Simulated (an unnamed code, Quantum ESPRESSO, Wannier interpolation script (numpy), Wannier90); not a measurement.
# Turning the moments of free-standing triangular Fe monolayer, spacing 2.394 A, part 2 of 2

The moments of free-standing triangular Fe monolayer, spacing 2.394 A are set along different axes. Does the Hall vector follow them, and does its size change?

unnamed code; PBE, plane waves, spinors with spin–orbit coupling; Wannier interpolation.

So far. Step 4 (Sums over the zone): On the meshes from coarse to fine the spin Hall component z:xy at 300 K reads -0.028, 0.004 and 0.003 (hbar/e) e²/h. The value is small, and the last step changes it by about 0.001. Step 5 (SCF on spinors, the unnamed code): The run ends ferromagnetic, in the typed pattern.

### Step 6. Wannier functions

Level of this step: PBE plane-wave DFT on spinors with spin-orbit coupling, norm-conserving fully relativistic potentials; Wannier functions (unnamed code).

The Wannier step is made anew for this run.

Trial orbitals: Fe 4s, Fe 4p and Fe 3d (18 spinor functions). The windows are counted from the Fermi energy of the run before: outer to 38.0 eV above it, frozen to 3.0 eV.

Input file input.yaml:

```yaml
crystal:
  lattice:
    - [2.394, 0.0, 0.0]
    - [-1.197, 2.073265, 0.0]
    - [0.0, 0.0, 14.0]
  atoms:
    - { symbol: Fe, position: [0.0, 0.0, 0.5], spin: 2.8, spin_axis: [1.0, 0.0, 0.0] }
kpoints:
  mp_grid: { grid: [10, 10, 1] }
scf:
  occupations: { method: fermi_dirac, width: 0.05 }
  n_extra_bands: 12
  max_iter: 120
hamiltonian:
  xc: pbe
  pseudopotentials: { kind: nc_fr }
magnetization:
  noncollinear: true
  spin_orbit: true
basis:
  ecutwfc: 980.0
checkpoint:
  read: ck
  post_process_only: true
output:
  wannier:
    kmesh: [7, 7, 1]
    projections:
      - { species: Fe, l: s, shell: 4 }
      - { species: Fe, l: p, shell: 4 }
      - { species: Fe, l: d, shell: 3 }
    seedname: w
    disentanglement:
      window: [-7.21, 37.11]
      frozen_window: [-7.21, 2.11]
      conv_tol: 1.0e-07
      mix: 0.5
    minimise: true
    conv_tol: 1.0e-05
    max_iter: 1500
    write_tb: true
    ahc: { kmesh: [21, 21, 1], sigma_tolerance_s_per_cm: 25.0 }
```

Run with:

```sh
dft run input.yaml --threads 2 --pin off --max-ram 6144MiB --backend cpu --events-out ev --progress --plain --runs-dir out
```

Numbers of over 12 decimals in the logs are rounded to 6 here.

Log:

```text
[...]
Fe: the file doesn't list 4p, so it is added from the neutral free atom
[...]
Crystal: 1 atoms, lattice volume = 69.488 Å³
Basis set: ecut = 980 eV, 4775 PW (Γ)
Bands: 28, of which v1, the nominal top of the filled ones, is band 16 counted from 1 (15 counted from 0)
Symmetry: 4 space group operations + 4 with time reversal
[...]
k-points: 31 of 100
[...]
WARN: <dir> 72 periodic images of 72 elements of H(R) lie 4.88e-4 to 1.95e-3 Å beyond their element's nearest image, near the 9.77e-4 Å window within which an element is shared among its images; whether they share it moves the interpolated H(k) by 1.1e-3 eV (Frobenius norm, root mean square over the Brillouin zone); at the model's own mesh points H(k) does not change
[key lines of the parts left out:]
Magnetization: |M| = 2.6167 μB,  M = (+2.6167, +0.0000, +0.0000) μB
Free energy (F): -3408.531911 eV
Fermi energy:    -0.894570 eV
```

Wall time 3.4 min (2 threads of Arm Neoverse V1, shared host); peak memory 1.3 GiB; 6.6 min of CPU time.

This step gave:

```yaml
gauge_invariant_spread: 13.37 Å²
total_spread: 17.52 Å²
line_searches_of_the_spread: 61
subspace_iterations: 73
mean_miss_of_frozen_states_between_mesh_points: 0.01573 eV
```

### Step 7. Sums over the zone

The script again builds its own model from the overlaps and sums it.

Input file berry.in:

```
seed = w
model = projections
fermi_energy = -0.89457
temperature = 300
threads = 2
electrons = 8
moments = 2.536 0.000 0.000
meshes = 77 77 1  168 168 1  252 252 1
reduce_mesh = true
outer_window = -7.21 35.85
frozen_window = -7.21 2.11
subspace_iterations = 15
spread_steps = 150
start = atomic
l_leaves_out = 2  # p shells of the metals
broadening = 0.1
plane = -0.5 -0.5 -0.0  1 0 0  0 1 0
plane_points = 61
node_window = 0.2
node_mesh = 14
tight_binding_limit = true
bands_file = bands.tsv
path = 0 0 0  0.49999998 2.21e-08 0  0.33333332 0.33333337 0  0 0 0
check_window = 1.5
```

Run with:

```sh
python berry.py berry.in
```

Log:

```text
Wannier interpolation of Berry-phase quantities

 bands 94, functions 18, k-points 49 (7 7 1), neighbours 8
 states in the outer window: 60 to 85; frozen: 10 to 14
 subspace: Omega_I = 13.0418 A^2 after 15 iterations; least singular value of the projections 1.43e-11; spread descent 150 steps; share on the trial orbitals 0.9508
 total spread 22.2950 A^2
   n      centre (A)                     spread (A^2)
   1    0.0055   -0.0030    7.0000     1.7524
   2   -0.0061   -0.0073    7.0000     1.7504
   3    0.0000    0.0000    7.0000     2.2053
   4    0.0000    0.0000    7.0000     2.2053
   5   -0.0385   -0.0260    7.0000     2.2953
   6   -0.0234   -0.0273    7.0000     2.2885
[...]
sums are averaged over 8 operations of the point group (4 with time reversal)
 Fermi level of the model for 8 electrons at 300 K: -0.8754 eV (+19 meV from the typed one)

 bands on the path within 1.5 eV of the Fermi level: miss against the run's own, r.m.s. 48.5 meV, largest 222 meV (457 levels)
 model ready after 7 s

 anomalous Hall conductivity at the Fermi level (S/cm)
   mesh            T = 0: yz          zx          xy    |  T: yz          zx          xy       seconds   points summed
   77   77    1          0.7         0.0         0.0  |         0.1         0.0         0.0       1.9      5929
  168  168    1          0.9         0.0         0.0  |         0.2         0.0         0.0       2.5      7693
  252  252    1          1.2         0.0         0.0  |         0.2         0.0         0.0       5.2     16807
 mesh 77 77 1: spin Hall z:xy x:yz y:zx     316.9       1.7       2.5; orbital     524.9    -449.5     -26.2; Nernst  -0.010   0.000   0.000
 mesh 168 168 1: spin Hall z:xy x:yz y:zx     296.8       1.7       0.1; orbital     521.5    -452.1     -37.2; Nernst  -0.009   0.000   0.000
 mesh 252 252 1: spin Hall z:xy x:yz y:zx     301.5       1.7       0.2; orbital     521.8    -452.1     -37.3; Nernst  -0.010   0.000   0.000
 without the off-diagonal position elements, mesh 168 168 1, at T:         0.0         0.0         0.0
 largest part removed by the averaging on the shifted mesh 77 77 1 (noise of model and mesh): ahc 8, shc 8, ohc 19

 at the Fermi level, T = 300 K: states below 8.000, density of states 1.382 /eV a cell
 anomalous Nernst conductivity yz zx xy (A/(m K)):    -0.010     0.000     0.000
 plasma energies xx yy zz (eV):    4.378    4.320    0.000
 spin moment of the model (muB):    2.675    0.000    0.000
 orbital moment about the atoms (muB):   0.0646   0.0000   0.0000
 spin Hall conductivity ((hbar/e) S/cm); rows current, columns field
   x         0.0        0.0        0.0
             0.0        0.0        1.7
             0.0        7.3        0.0
   y         0.0        0.0        4.5
             0.0        0.0        0.0
             0.2        0.0        0.0
   z         0.0      301.5        0.0
          -313.4        0.0        0.0
             0.0        0.0        0.0
 orbital (atom-centred) Hall conductivity ((hbar/e) S/cm); rows current, columns field
   x         0.0        0.0        0.0
             0.0        0.0     -452.1
             0.0       26.2        0.0
   y         0.0        0.0      449.1
             0.0        0.0        0.0
           -37.3        0.0        0.0
   z         0.0      521.8        0.0
          -553.4        0.0        0.0
             0.0        0.0        0.0
[...]
curvature map on 61 x 61 points: largest |Omega| x y z (A^2)        4.1        3.8       26.7

 touching points of neighbouring bands within 0.2 eV: 0 found (0 s; the search isn't exhaustive)
    k (fractional)              lower band  E-EF (eV)  Chern number

 done after 19 s
```

Wall time 19 s (2 threads); peak memory 0.31 GiB; 31 s of CPU time.

The model follows the run's bands within 1.5 eV of the Fermi energy to 49 meV r.m.s. and 222 meV at worst, inside the 50 and 400 meV that were set as limits.

The magnetic point group allows no Hall current in the plane, so the Hall and Nernst sums vanish at every filling.

### Step 8. The runs together

```
                          run  Hall conductance, xy (e²/h)  miss along the path near the Fermi energy, r.m.s. (eV)  core-minutes
spin along (0.00, 0.00, 1.00)                       -0.737                                                  0.0438           5.8
spin along (1.00, 0.00, 0.00)                            0                                                  0.0485           9.1
```

### Step 9. Summary of results

| Item | Value |
| --- | --- |
| Hall conductance, xy, spin along (0.00, 0.00, 1.00) | -0.737 e²/h, in doubt |
| Hall conductance, xy, spin along (1.00, 0.00, 0.00) | 0 e²/h, in doubt |

What this shows: The sheet's Hall conductance is -0.737 e²/h with the spin along the normal and 0 e²/h with it in the plane, where the symmetry of this direction forbids it at every filling. In doubt for spin along (0.00, 0.00, 1.00): the Hall value (a trial orbital is missing at some k-point) and the spin Hall value (its sign changes between the meshes; on a common mesh the model from a second program gives -0.1 against 0.00289 for one component; a trial orbital is missing at some k-point). In doubt for spin along (1.00, 0.00, 0.00): the Hall value (a trial orbital is missing at some k-point). The key l_leaves_out is set in some of the runs alone, so the orbital Hall values in their logs rest on different operators. Some of the Wannier steps also ran the program's own minimisation, which adds to their cost and isn't used in the sums. The free energy is lowest for spin along (0.00, 0.00, 1.00), by 0.92 meV a cell; on these meshes that difference is a rough guide at best. Only the intrinsic part is computed; wherever there are carriers, scattering adds side-jump and skew parts of either sign. The typed magnetic state was kept; it was not shown to be the lowest, and a real sample may order otherwise. The atoms were not relaxed.

[Logs and program files are shortened in this print: banners, set-up blocks, solver, clock and traceback lines can be left out without a mark of their own.]

[Logs are printed without paths, hosts, clocks, repeated set-up lines and the standing remarks that a program may print on its own settings, such as how far it seeks lower states.]

[Hosts, paths, dates, database ids (printed as entryN), source tags and the programs' standing remarks are cut or masked in the printed files.]

[Where a cell is said to come from a database of computed structures, the database is the Materials Project.]

[Lattice constants of own cells that a recipe calls measured were typed without a cited source.]

[This study's Quantum ESPRESSO runs used version 7.5.]
